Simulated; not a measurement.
# K on W(100): change of the work function

How does K on the hollow site change the work function of W(100) as the layer fills?

Calculated with an electronic-structure code; plane-wave DFT, PBE, built-in PAW, in the first sound run; inputs show where later runs differ.

## Step 1: Set-up

The cell holds 5 atoms: 5 W. Its edges and angles: a = 3.160 Å, b = 3.160 Å, c = 24.320 Å, α = 90.0°, β = 90.0°, γ = 90.0°. Vacuum lies along c.

## Step 2: The clean slab

The bare slab comes first, as the zero from which every change is counted. The two lowest layers are held at bulk places and the upper ones relax. The dipole correction removes the false field that a one-sided slab makes across the periodic vacuum, so each face gets a flat vacuum level of its own.

Input file input.yaml:

```yaml
crystal:
  lattice:
    - [3.16, 0.0, 0.0]
    - [0.0, 3.16, 0.0]
    - [0.0, 0.0, 24.32]
  atoms:
    - { symbol: W, position: [0.0, 0.0, 0.3700657895] }
    - { symbol: W, position: [0.5, 0.5, 0.4350328947] }
    - { symbol: W, position: [0.0, 0.0, 0.5] }
    - { symbol: W, position: [0.5, 0.5, 0.5649671053] }
    - { symbol: W, position: [0.0, 0.0, 0.6299342105] }
kpoints:
  mp_grid: { grid: [10, 10, 1] }
hamiltonian:
  xc: pbe
scf:
  occupations: { method: fermi_dirac, width: 0.1 }
  convergence: { dr2_threshold: 1.0e-08 }
efield:
  axis: 3
  dipole_correction: true
  ramp_position: 0.97
  ramp_width: 0.06
relax:
  f_tol: 0.02
  max_steps: 60
  constraints: [{ sites: [0, 1] }]
output:
  write_potential: true
  write_density: true
  volumetric_format: npy
```

On the command line:

```console
> dft run input.yaml --threads 4 --pin off --max-ram 12288MiB --backend cpu --events-out ev --progress --plain --runs-dir out
```

Numbers of over 12 decimals in the logs are rounded to 6 here.

Log:

```text
Engine: dft, aarch64-unknown-linux-gnu
Pseudopotentials: kind: paw
Pseudopotential: W, paw, valence charge 14, recommended cutoff 420 eV (normal), W.paw
Functional definition: PBE
  parameter kappa = 0.804
  parameter beta = 0.066725
  exchange = pbe_x(kappa = kappa, mu = beta*pi^2/3)
  correlation = pbe_c(beta = beta)
Crystal: 5 atoms, lattice volume = 242.850 Å³
Basis set: ecut = 420 eV, 4785 PW (Γ), exchange–correlation on 48×48×360 points (8 copies of the dense FFT grid, shifted against one another)
Bands: 42, of which v1, the nominal top of the filled ones, is band 35 counted from 1 (34 counted from 0)
Symmetry: 8 space group operations
k-points: 21 of 100
Non-local potential: W, projectors of the file, l = 0: 3, l = 1: 2, l = 2: 2, l = 3: 1
PAW form: soft (Blöchl's): semilocal exchange-correlation on the pseudo side does not see the compensation charge
PAW one-centre angular grid: W, 590 points (default); XC on 64 Gauss nodes
Initial density: superposition of atomic densities (neutral atoms: chi_scale 0, normalization atom), corrected by the library's trained network
Initial wavefunctions: pseudopotential atomic-orbital guess
Functional: x = pbe(κ = 0.804, μ = 0.219515), c = pbe(β = 0.066725)
SCF iter   1: F=—  HF=-51918.943698 eV  |F-HF|=—  |Δ(HF+E_count)|=         —  Δρ=5.77e-3  dr2=2.38e-1  ethr=1.77e-3  p=0.000 e·Å  D=6.81e-15 V/Å  ΔV_dip=-0.00 eV  dr2_dipole=4.80e-8  V_vac-E_F(+/−)=4.36/4.36 eV  ⟨swp⟩=8.6  Hψ=4224  notcnv=0
efield: sawtooth ramp at fractional position 0.9700 (set: `efield.ramp_position`, or a place that a band, a saddle search or an elastic batch's reference lends), width 0.0600; the density the first Hamiltonian is built on has a dipole p = 0.000 e·Å; the dipole correction subtracts the counter field D = 6.81e-15 V/Å, which shifts the + side's vacuum level by -0.00 eV against the − side's; the planar-averaged density in the ramp window peaks in size at 1.3e-5 e/Å³
preconditioner: auto → LDOS  [metal: Δε(μ)=0.051 eV  Ē_g=4.216 eV  σ=0.100 eV  W_gap=0.13  n_scr=44 (ndim 8)  ℏωp=13.1 eV  f_vac=0.578  D(μ)=6.66/eV (n_scr^D=44)  β→1.0]
SCF iter   2: F=—  HF=-51918.927677 eV  |F-HF|=—  |Δ(HF+E_count)|=   1.60e-2  Δρ=4.23e-3  dr2=9.92e-2  ethr=3.40e-4  p=-0.000 e·Å  D=-4.49e-6 V/Å  ΔV_dip=0.00 eV  dr2_dipole=1.54e-7  V_vac-E_F(+/−)=4.27/4.27 eV  ⟨swp⟩=2.3  Hψ=1521  notcnv=0
SCF iter   3: F=—  HF=-51918.917963 eV  |F-HF|=—  |Δ(HF+E_count)|=   9.71e-3  Δρ=1.05e-3  dr2=7.66e-3  ethr=1.42e-4  p=-0.000 e·Å  D=-1.75e-6 V/Å  ΔV_dip=0.00 eV  dr2_dipole=1.25e-8  V_vac-E_F(+/−)=4.27/4.27 eV  ⟨swp⟩=2.0  Hψ=1340  notcnv=0
SCF iter   4: F=—  HF=-51918.918182 eV  |F-HF|=—  |Δ(HF+E_count)|=   2.18e-4  Δρ=3.29e-4  dr2=3.65e-4  ethr=1.09e-5  p=-0.000 e·Å  D=-2.82e-8 V/Å  ΔV_dip=0.00 eV  dr2_dipole=3.84e-10  V_vac-E_F(+/−)=4.25/4.25 eV  ⟨swp⟩=2.4  Hψ=1204  notcnv=0
SCF iter   5: F=—  HF=-51918.918262 eV  |F-HF|=—  |Δ(HF+E_count)|=   8.08e-5  Δρ=1.30e-4  dr2=2.94e-5  ethr=5.22e-7  p=-0.000 e·Å  D=-2.97e-7 V/Å  ΔV_dip=0.00 eV  dr2_dipole=3.48e-10  V_vac-E_F(+/−)=4.24/4.24 eV  ⟨swp⟩=3.0  Hψ=1372  notcnv=0
SCF iter   6: F=—  HF=-51918.918296 eV  |F-HF|=—  |Δ(HF+E_count)|=   3.34e-5  Δρ=4.90e-5  dr2=6.88e-6  ethr=4.21e-8  p=-0.000 e·Å  D=-2.04e-8 V/Å  ΔV_dip=0.00 eV  dr2_dipole=2.81e-12  V_vac-E_F(+/−)=4.24/4.24 eV  ⟨swp⟩=2.8  Hψ=1605  notcnv=0
SCF iter   7: F=—  HF=-51918.918591 eV  |F-HF|=—  |Δ(HF+E_count)|=   2.95e-4  Δρ=1.24e-5  dr2=3.01e-7  ethr=9.83e-9  p=0.000 e·Å  D=5.29e-8 V/Å  ΔV_dip=-0.00 eV  dr2_dipole=5.86e-12  V_vac-E_F(+/−)=4.24/4.24 eV  ⟨swp⟩=2.6  Hψ=1584  notcnv=0
SCF iter   8: F=—  HF=-51918.918592 eV  |F-HF|=—  |Δ(HF+E_count)|=   1.14e-6  Δρ=3.04e-6  dr2=3.21e-8  ethr=4.30e-10  p=0.000 e·Å  D=4.85e-8 V/Å  ΔV_dip=-0.00 eV  dr2_dipole=3.49e-14  V_vac-E_F(+/−)=4.24/4.24 eV  ⟨swp⟩=3.0  Hψ=1722  notcnv=0
SCF iter   9: F=-51918.918592 eV  HF=-51918.918592 eV  |F-HF|=9.36e-9  |Δ(HF+E_count)|=   8.29e-8  Δρ=9.99e-7  dr2=7.32e-9  ethr=1.43e-11  p=0.000 e·Å  D=6.39e-9 V/Å  ΔV_dip=-0.00 eV  dr2_dipole=2.63e-12  V_vac-E_F(+/−)=4.24/4.24 eV  ⟨swp⟩=11.3  Hψ=6762  notcnv=0
SCF 1 converged in 9 iterations: F = -51918.918592 eV  dr2 = 7.32e-9
  greatest PAW one-centre occupation: 1.000 electrons in one spin orbital (limit 2), on the W atom at site 4 (counted from 0), in its partial waves of l = 0
relax step   1: F+E_penalty+E_count = -51918.91859229 eV  Δ(F+E_penalty+E_count) = +0.000e0 eV  max|allowed force component| = 1.639e0 eV/Å  Δτ_max = 0.0000 Å  (9 SCF iters, accepted)
Initial density: handed on by an earlier stage of this run
Initial wavefunctions: those handed on with the density
SCF iter   1: F=—  HF=-51918.879997 eV  |F-HF|=—  |Δ(HF+E_count)|=         —  Δρ=1.51e-2  dr2=5.56e0  ethr=3.10e-3  p=-0.000 e·Å  D=-1.18e-7 V/Å  ΔV_dip=0.00 eV  dr2_dipole=1.66e0  V_vac-E_F(+/−)=4.29/4.29 eV  ⟨swp⟩=6.5  Hψ=2745  notcnv=0
efield: sawtooth ramp at fractional position 0.9700 (set: `efield.ramp_position`, or a place that a band, a saddle search or an elastic batch's reference lends), width 0.0600; the density the first Hamiltonian is built on has a dipole p = -0.000 e·Å; the dipole correction subtracts the counter field D = -1.18e-7 V/Å, which shifts the + side's vacuum level by +0.00 eV against the − side's; the planar-averaged density in the ramp window peaks in size at 1.6e-6 e/Å³
preconditioner: auto → LDOS  [metal: Δε(μ)=0.005 eV  Ē_g=4.376 eV  σ=0.100 eV  W_gap=0.01  n_scr=44 (ndim 8)  ℏωp=13.1 eV  f_vac=0.587  D(μ)=5.22/eV (n_scr^D=14)  β→1.0]
SCF iter   2: F=—  HF=-51918.741159 eV  |F-HF|=—  |Δ(HF+E_count)|=   1.39e-1  Δρ=5.15e-3  dr2=4.53e-1  ethr=3.10e-3  p=0.010 e·Å  D=7.19e-3 V/Å  ΔV_dip=-0.17 eV  dr2_dipole=4.88e-2  V_vac-E_F(+/−)=4.03/4.20 eV  ⟨swp⟩=2.5  Hψ=1370  notcnv=0
SCF iter   3: F=—  HF=-51918.718245 eV  |F-HF|=—  |Δ(HF+E_count)|=   2.29e-2  Δρ=2.20e-3  dr2=7.77e-2  ethr=6.46e-4  p=0.001 e·Å  D=8.05e-4 V/Å  ΔV_dip=-0.02 eV  dr2_dipole=3.64e-3  V_vac-E_F(+/−)=4.21/4.23 eV  ⟨swp⟩=2.6  Hψ=1355  notcnv=0
SCF iter   4: F=—  HF=-51918.711395 eV  |F-HF|=—  |Δ(HF+E_count)|=   6.85e-3  Δρ=4.65e-4  dr2=2.81e-3  ethr=1.11e-4  p=0.004 e·Å  D=2.81e-3 V/Å  ΔV_dip=-0.07 eV  dr2_dipole=7.59e-4  V_vac-E_F(+/−)=4.16/4.23 eV  ⟨swp⟩=2.4  Hψ=1325  notcnv=0
SCF iter   5: F=—  HF=-51918.711062 eV  |F-HF|=—  |Δ(HF+E_count)|=   3.34e-4  Δρ=1.40e-4  dr2=1.27e-4  ethr=4.02e-6  p=0.004 e·Å  D=2.99e-3 V/Å  ΔV_dip=-0.07 eV  dr2_dipole=1.78e-6  V_vac-E_F(+/−)=4.16/4.23 eV  ⟨swp⟩=2.5  Hψ=1445  notcnv=0
[...]
SCF iter   5: F=—  HF=-51919.038291 eV  |F-HF|=—  |Δ(HF+E_count)|=   1.21e-4  Δρ=1.03e-4  dr2=4.71e-5  ethr=3.83e-6  p=0.006 e·Å  D=4.72e-3 V/Å  ΔV_dip=-0.11 eV  dr2_dipole=1.69e-6  V_vac-E_F(+/−)=4.14/4.25 eV  ⟨swp⟩=2.1  Hψ=1332  notcnv=0
SCF iter   6: F=—  HF=-51919.038293 eV  |F-HF|=—  |Δ(HF+E_count)|=   1.57e-6  Δρ=3.72e-5  dr2=7.12e-6  ethr=6.73e-8  p=0.006 e·Å  D=4.64e-3 V/Å  ΔV_dip=-0.11 eV  dr2_dipole=2.85e-7  V_vac-E_F(+/−)=4.14/4.25 eV  ⟨swp⟩=2.9  Hψ=1694  notcnv=0
SCF iter   7: F=—  HF=-51919.038588 eV  |F-HF|=—  |Δ(HF+E_count)|=   2.96e-4  Δρ=1.66e-5  dr2=1.81e-6  ethr=1.02e-8  p=0.006 e·Å  D=4.57e-3 V/Å  ΔV_dip=-0.11 eV  dr2_dipole=1.37e-7  V_vac-E_F(+/−)=4.14/4.25 eV  ⟨swp⟩=2.2  Hψ=1214  notcnv=0
SCF iter   8: F=—  HF=-51919.038589 eV  |F-HF|=—  |Δ(HF+E_count)|=   2.16e-7  Δρ=4.09e-6  dr2=4.58e-8  ethr=2.59e-9  p=0.006 e·Å  D=4.55e-3 V/Å  ΔV_dip=-0.11 eV  dr2_dipole=3.86e-10  V_vac-E_F(+/−)=4.14/4.25 eV  ⟨swp⟩=2.0  Hψ=1163  notcnv=0
SCF iter   9: F=—  HF=-51919.038589 eV  |F-HF|=—  |Δ(HF+E_count)|=   8.69e-8  Δρ=1.79e-6  dr2=1.89e-8  ethr=1.43e-11  p=0.006 e·Å  D=4.55e-3 V/Å  ΔV_dip=-0.11 eV  dr2_dipole=9.83e-10  V_vac-E_F(+/−)=4.14/4.25 eV  ⟨swp⟩=12.2  Hψ=7250  notcnv=0
SCF iter  10: F=-51919.038589 eV  HF=-51919.038589 eV  |F-HF|=4.23e-9  |Δ(HF+E_count)|=   1.30e-8  Δρ=5.99e-7  dr2=1.70e-9  ethr=1.43e-11  p=0.006 e·Å  D=4.55e-3 V/Å  ΔV_dip=-0.11 eV  dr2_dipole=1.00e-10  V_vac-E_F(+/−)=4.14/4.25 eV  ⟨swp⟩=10.8  Hψ=6273  notcnv=0
SCF 3 converged in 10 iterations: F = -51919.038589 eV  dr2 = 1.70e-9
  greatest PAW one-centre occupation: 1.000 electrons in one spin orbital (limit 2), on the W atom at site 0 (counted from 0), in its partial waves of l = 0
relax step   3: F+E_penalty+E_count = -51919.03858875 eV  Δ(F+E_penalty+E_count) = -1.200e-1 eV  max|allowed force component| = 1.109e-1 eV/Å  Δτ_max = 0.0949 Å  (10 SCF iters, accepted)
SCF iter   1: F=—  HF=-51919.039369 eV  |F-HF|=—  |Δ(HF+E_count)|=         —  Δρ=7.19e-4  dr2=1.77e-2  ethr=2.06e-4  p=0.006 e·Å  D=4.55e-3 V/Å  ΔV_dip=-0.11 eV  dr2_dipole=6.02e-3  V_vac-E_F(+/−)=4.13/4.25 eV  ⟨swp⟩=1.9  Hψ=1348  notcnv=0
efield: sawtooth ramp at fractional position 0.9700 (set: `efield.ramp_position`, or a place that a band, a saddle search or an elastic batch's reference lends), width 0.0600; the density the first Hamiltonian is built on has a dipole p = 0.006 e·Å; the dipole correction subtracts the counter field D = 4.55e-3 V/Å, which shifts the + side's vacuum level by -0.11 eV against the − side's; the planar-averaged density in the ramp window peaks in size at 2.0e-6 e/Å³
preconditioner: auto → LDOS  [metal: Δε(μ)=0.027 eV  Ē_g=4.265 eV  σ=0.100 eV  W_gap=0.07  n_scr=44 (ndim 8)  ℏωp=13.1 eV  f_vac=0.582  D(μ)=6.19/eV (n_scr^D=44)  β→1.0]
SCF iter   2: F=—  HF=-51919.039121 eV  |F-HF|=—  |Δ(HF+E_count)|=   2.48e-4  Δρ=1.91e-4  dr2=2.85e-4  ethr=2.53e-5  p=0.006 e·Å  D=4.61e-3 V/Å  ΔV_dip=-0.11 eV  dr2_dipole=1.17e-5  V_vac-E_F(+/−)=4.14/4.25 eV  ⟨swp⟩=1.2  Hψ=1060  notcnv=0
SCF iter   3: F=—  HF=-51919.039084 eV  |F-HF|=—  |Δ(HF+E_count)|=   3.65e-5  Δρ=1.47e-4  dr2=2.39e-4  ethr=4.07e-7  p=0.006 e·Å  D=4.64e-3 V/Å  ΔV_dip=-0.11 eV  dr2_dipole=1.45e-6  V_vac-E_F(+/−)=4.14/4.25 eV  ⟨swp⟩=3.4  Hψ=1818  notcnv=0
SCF iter   4: F=—  HF=-51919.039064 eV  |F-HF|=—  |Δ(HF+E_count)|=   2.00e-5  Δρ=1.73e-5  dr2=1.82e-6  ethr=3.42e-7  p=0.006 e·Å  D=4.58e-3 V/Å  ΔV_dip=-0.11 eV  dr2_dipole=6.73e-8  V_vac-E_F(+/−)=4.14/4.25 eV  ⟨swp⟩=2.0  Hψ=1140  notcnv=0
SCF iter   5: F=—  HF=-51919.039341 eV  |F-HF|=—  |Δ(HF+E_count)|=   2.76e-4  Δρ=5.75e-6  dr2=1.23e-7  ethr=2.59e-9  p=0.006 e·Å  D=4.55e-3 V/Å  ΔV_dip=-0.11 eV  dr2_dipole=8.20e-9  V_vac-E_F(+/−)=4.14/4.25 eV  ⟨swp⟩=3.0  Hψ=1642  notcnv=0
SCF iter   6: F=—  HF=-51919.039341 eV  |F-HF|=—  |Δ(HF+E_count)|=   2.08e-7  Δρ=2.11e-6  dr2=5.19e-8  ethr=1.43e-11  p=0.006 e·Å  D=4.52e-3 V/Å  ΔV_dip=-0.11 eV  dr2_dipole=1.63e-8  V_vac-E_F(+/−)=4.14/4.25 eV  ⟨swp⟩=12.2  Hψ=7432  notcnv=0
SCF iter   7: F=-51919.039341 eV  HF=-51919.039341 eV  |F-HF|=8.86e-9  |Δ(HF+E_count)|=   6.29e-9  Δρ=8.71e-7  dr2=3.26e-9  ethr=1.43e-11  p=0.006 e·Å  D=4.51e-3 V/Å  ΔV_dip=-0.11 eV  dr2_dipole=1.77e-10  V_vac-E_F(+/−)=4.14/4.25 eV  ⟨swp⟩=9.3  Hψ=6768  notcnv=0
SCF 4 converged in 7 iterations: F = -51919.039341 eV  dr2 = 3.26e-9
relax step   4: F+E_penalty+E_count = -51919.03934085 eV  Δ(F+E_penalty+E_count) = -7.521e-4 eV  max|allowed force component| = 1.137e-2 eV/Å  Δτ_max = 0.0081 Å  (7 SCF iters, accepted)
NSCF: frozen V_eff on 21 k-points
the band table was solved once a step of the walk had ended and its energy, with any forces and stress, was formed, with the checks that follow a solve (4289 applications of the Hamiltonian). They found nothing against the state; the energy, forces and stress were not computed again (output.eigenvalues in the input reference)
WARN: The output density's exchange-correlation potential varies sharply where the density is thin. Do not read a vacuum level from v_tot or v_xc, or from such a field of the output density. On a cell that repeats whose density bears no net charge and no dipole along the vacuum's axis use v_es (v_loc + v_h of the components); under efield.dipole_correction with no amplitude use v_es + v_field, which holds any externa [...]
SCF converged after 7 iterations
Free energy (F): -51919.039341 eV
Harris-Foulkes:  -51919.039341 eV  (|F-HF|=8.86e-9)
Internal energy: -51918.842746 eV  (E = F + TS)
E sigma→0 (E₀):  -51918.941043 eV
Entropy (-TS):   -0.196595 eV (-39.319 meV/atom)
Fermi energy:    4.620243 eV
Dipole field:    D = 0.004493 V/Å  (p = 0.006030 e·Å, saw-weighted, corrected)
Work function:   Φ+ = 4.1402 eV   Φ− = 4.2494 eV
Levels:          The Fermi level and band energies are counted from a zero that moves with the ramp; work functions are not
--- Per-component energies (eV) ---
  E_band       = -1645.525445
  E_kinetic    = 2239.554233
  E_local      = -86120.570797  (includes V_loc(G=0)·N_el)
  E_nonlocal   = 8.038723
  E_hartree    = 42018.601418
  E_xc         = -1327.547464
  E_vxc        = -1184.523890  (∫ρ·V_xc dr)
  E_paw        = -42812.973405  (= ΣΔE_a)
  E_vpaw       = -625.236123  (= ΣTr[D̂ρ^β])
  E_aug_tail   = -0.000292  (compensation charges beyond the density's cutoff)
  E_efield     = 0.000014  (sawtooth field / dipole correction)
  E_vefield    = 0.002352  (∫n·V_field dr)
  E_ewald      = 34076.054825
  E_smearing   = -0.196595  (= −TS)
  E_closure    = 0.000000  (closes the sum)
  Σ components = -51919.039341   (vs F -51919.039341, Δ=0.00e0)
--- Forces (eV/Å), atoms counted from 1 ---
  atom   1  W      0.00000000    -0.00000000     1.20959450
  atom   2  W     -0.00000000    -0.00000000    -1.22296267
  atom   3  W      0.00000000     0.00000000     0.00014571
  atom   4  W      0.00000000    -0.00000000     0.01137142
  atom   5  W      0.00000000    -0.00000000     0.00182161
  max |Σ_I F_I| component: 2.94e-5 eV/Å
--- Band table (eV; the first three rows and the last of 21) ---
  k-point 0: bands = [... 31 lower, 3.9705, 3.9705, 4.2691, 4.4037, 4.5664, 4.7148, 4.7280, 4.7280, ... 3 higher]
  k-point 1: bands = [... 31 lower, 3.9594, 4.0699, 4.0781, 4.2619, 4.4865, 4.7449, 5.3699, 5.3799, ... 3 higher]
  k-point 2: bands = [... 31 lower, 3.7211, 3.7457, 3.8845, 3.9815, 5.0012, 5.2755, 5.4385, 5.6903, ... 3 higher]
  k-point 20: bands = [... 31 lower, 3.6825, 3.6825, 6.3997, 6.3997, 6.4530, 6.5928, 7.0133, 7.0133, ... 3 higher]
--- Relaxed structure (4 steps of the walk, 3 accepted, 0 SCFs on fresh bases) ---
  F+E_penalty+E_count = -51919.03934085 eV   max|allowed force component| = 1.137e-2 eV/Å
  atoms:
    - { symbol: W, position: [0.0, 0.0, 0.3700657895] }
    - { symbol: W, position: [0.500000, 0.500000, 0.435033] }
    - { symbol: W, position: [-1.881749432183087e-19, 0, 0.499874] }
    - { symbol: W, position: [0.500000, 0.500000, 0.567443] }
    - { symbol: W, position: [-5.786327798059582e-18, 0, 0.626065] }
```

Elapsed: 18 s, on 4 threads of Arm Neoverse V2, shared host; peak memory 0.62 GiB; 67 s of CPU time.

Relaxation path:

```
step  energy less that of the first step (eV)  largest force component (eV/Å)
   1                                   0.0000                          1.6387
   2                                   0.2072                          2.8808
   3                                  -0.1200                          0.1109
   4                                  -0.1207                          0.0114
```

Relaxation step 2 was tried and not accepted.

Forces are held to the 8 operations that the run works with; a distortion that breaks them can't arise in this run.

The atoms that moved most (Å):

```
atom     dx     dy      dz  length
  W5  0.000  0.000  -0.094   0.094
  W4  0.000  0.000   0.060   0.060
```

The relaxed structure:

```cif
data_structure
_symmetry_space_group_name_H-M 'P 1'
_symmetry_Int_Tables_number 1
_cell_length_a 3.1600
_cell_length_b 3.1600
_cell_length_c 24.3200
_cell_angle_alpha 90.000
_cell_angle_beta 90.000
_cell_angle_gamma 90.000
_cell_volume 242.85
loop_
_atom_site_label
_atom_site_type_symbol
_atom_site_fract_x
_atom_site_fract_y
_atom_site_fract_z
_atom_site_occupancy
W1 W 0.00000 0.00000 0.37007 1
W2 W 0.50000 0.50000 0.43503 1
W3 W 0.00000 0.00000 0.49987 1
W4 W 0.50000 0.50000 0.56744 1
W5 W 0.00000 0.00000 0.62606 1
```

Numbers from this step:

```
energy at zero smearing        : -51918.9410 eV
work function, upper face      : 4.140 eV
work function, lower face      : 4.249 eV
dipole along the normal        : 0.006030 e·Å
step between the vacuum levels : -0.1093 eV
```

Running mean over 1.58 Å of the planar mean; the ramp of the sawtooth is left out. The electron's electrostatic potential energy less the Fermi level by z:

```
z (Å)  electron's electrostatic potential energy less the Fermi level (eV)
  3.0                                                                 4.25
  3.5                                                                 4.25
  4.0                                                                 4.25
  4.5                                                                 4.25
  5.0                                                                 4.24
  5.5                                                                 4.22
  6.0                                                                 4.16
  6.5                                                                 3.97
  7.0                                                                 3.41
  7.5                                                                 1.69
  8.0                                                                -2.57
  8.5                                                                -7.98
  9.0                                                                -11.3
  9.5                                                                -12.1
 10.0                                                                -12.3
 10.5                                                                -12.5
 11.0                                                                -12.7
 11.5                                                                -12.7
 12.0                                                                -12.6
 12.5                                                                -12.2
 13.0                                                                -12.0
 13.5                                                                -12.4
 14.0                                                                -13.4
 14.5                                                                -13.9
 15.0                                                                -13.0
 15.5                                                                -10.1
 16.0                                                                -5.09
 16.5                                                               0.0723
 17.0                                                                 2.80
 17.5                                                                 3.69
 18.0                                                                 3.99
 18.5                                                                 4.09
 19.0                                                                 4.12
 19.5                                                                 4.13
 20.0                                                                 4.14
 20.5                                                                 4.14
 21.0                                                                 4.14
```

The relaxation took 4 steps and lowered the energy by 0.12 eV; the largest force on the free atoms ends at 0.011 eV/Å.

The work function of the upper face is 4.14 eV.

(Continued in part 2 of 6.)

[Logs are printed without paths, hosts, clocks, repeated set-up lines and the standing remarks that a program may print on its own settings, such as how far it seeks lower states.]

[Hosts, paths, dates, database ids (printed as entryN), source tags and the programs' standing remarks are cut or masked in the printed files.]

[Maps of the electrostatic potential energy from the program leave out the sawtooth potential of an applied field or a dipole correction, so their vacuum need not be flat; planar profiles and work functions include it.]
